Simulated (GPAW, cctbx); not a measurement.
# By hand: from a DFT structure factor to an extinction distance in ZrB

ZrB, Fm-3m (no. 225), a = 4.8999 Å, b = 4.8999 Å, c = 4.8999 Å, α = 90.00°, β = 90.00°, γ = 90.00°.

| atom | mult. | x | y | z |
| --- | --- | --- | --- | --- |
| Zr1 | 4 | 0 | 0 | 0 |
| B1 | 4 | 1/2 | 0 | 0 |

The structure was built from the rock-salt structure type, with a starting volume within about 10 % of a database entry's, and then relaxed; it need not be the stable form.

A DFT run (GPAW, PBE, 550 eV, 8×8×8 k-points, Fermi–Dirac width 0.1 eV) gives the static X-ray structure factor of 111 as 116.801 e for the conventional cell; superposed free atoms give 117.871 e. **Problem.** Find the Fourier component V of the crystal potential and the two-beam extinction distance at 200 kV in both cases, then the holographic phase shift per nanometre.

**1. Geometry**

The cell volume is Ω = 117.64 Å³ and d(111) = 2.8290 Å, so g = 1/d = 0.3535 Å⁻¹.

**2. The nuclei**

Electrons feel nuclei as well as electrons, so the nuclear charges are summed with the same phases.

Phase sums Σ exp(2πi h·x), turned so that the total is real and positive: Zr +4.000, B -4.000. Then F_Z = 40 × (+4.000) + 5 × (-4.000) = 140.00 e. The electron term has the same sign for this reflection.

**3. Mott–Bethe**

Poisson's equation, term by term, gives V = (e/4πε₀)(F_Z − F)/(πΩg²), with e/4πε₀ = 14.3996 V Å.

The prefactor is 14.3996 × 2.8290²/(π × 117.64) = 0.31182 V per electron. Free atoms: (140.00 − 117.871) × 0.31182 = 6.900 V. Crystal: (140.00 − 116.801) × 0.31182 = 7.234 V. F changes by -0.91 % and V by +4.8 %: the same 1.07 e is measured against F_Z − F = 22.1 e in place of F = 117.9 e.

**4. Extinction distance**

In the two-beam case ξ = 1/(λU) with U = 2γm₀eV/h², that is ξ = 150.41 V Å²/(γλV).

At 200 kV, λ = 0.02508 Å and γ = 1.3914. Free atoms: ξ = 625 Å. Crystal: ξ = 596 Å. The thickness fringes go as sin²(πt/ξ), so the two patterns slip by a quarter of a period when t|1/ξ₁ − 1/ξ₀| = 1/4, at t ≈ 323 nm. Thermal motion, absorption and many-beam coupling, left out here, change a real pattern.

**5. Phase shift**

A slab run (normal [001], unrelaxed) gives a mean inner potential of 18.25 V; free atoms give 23.64 V. The phase shift is φ = C_E V₀ t, with C_E = (2π/λE)(E + m₀c²)/(E + 2m₀c²).

C_E = 7.288 × 10⁻³ rad/(V nm). The shift is 0.1330 rad/nm in the crystal and 0.1723 rad/nm for free atoms. A sample 50 nm thick gives φ = 6.65 rad; read with the free-atom value it would seem 38.6 nm thick.

**6. Answer**

V(111) is 7.23 V against 6.90 V, and ξ is 596 against 625 Å. The phase shift is 0.133 rad/nm, and free atoms would misjudge a thickness by -23 %. Limits: static atoms, two beams.

Wall times in the study that this comes from, which may hold more runs than are used here (ZrB), on shared hosts:

| program | run | level | atoms | k-mesh | cutoff | hardware | wall time |
| --- | --- | --- | --- | --- | --- | --- | --- |
| GPAW | relaxation | PBE | 2 | 7×7×7 | 670 eV | 4 MPI ranks of Arm Neoverse V1 | 11 s |
| GPAW | SCF and density | PBE | 2 | 8×8×8 | 550 eV | 4 MPI ranks of Arm Neoverse V1 | 6.1 s |
| cctbx | structure factors | – | – | – | – | 1 thread of Arm Neoverse V1 | 0.31 s |
| GPAW | slab of the crystal | PBE | – | 4×4×1 | 550 eV | 4 MPI ranks of Arm Neoverse V1 | 92 s |

Each time is that of one step. Some steps read the files of earlier runs, which need not all be listed here.
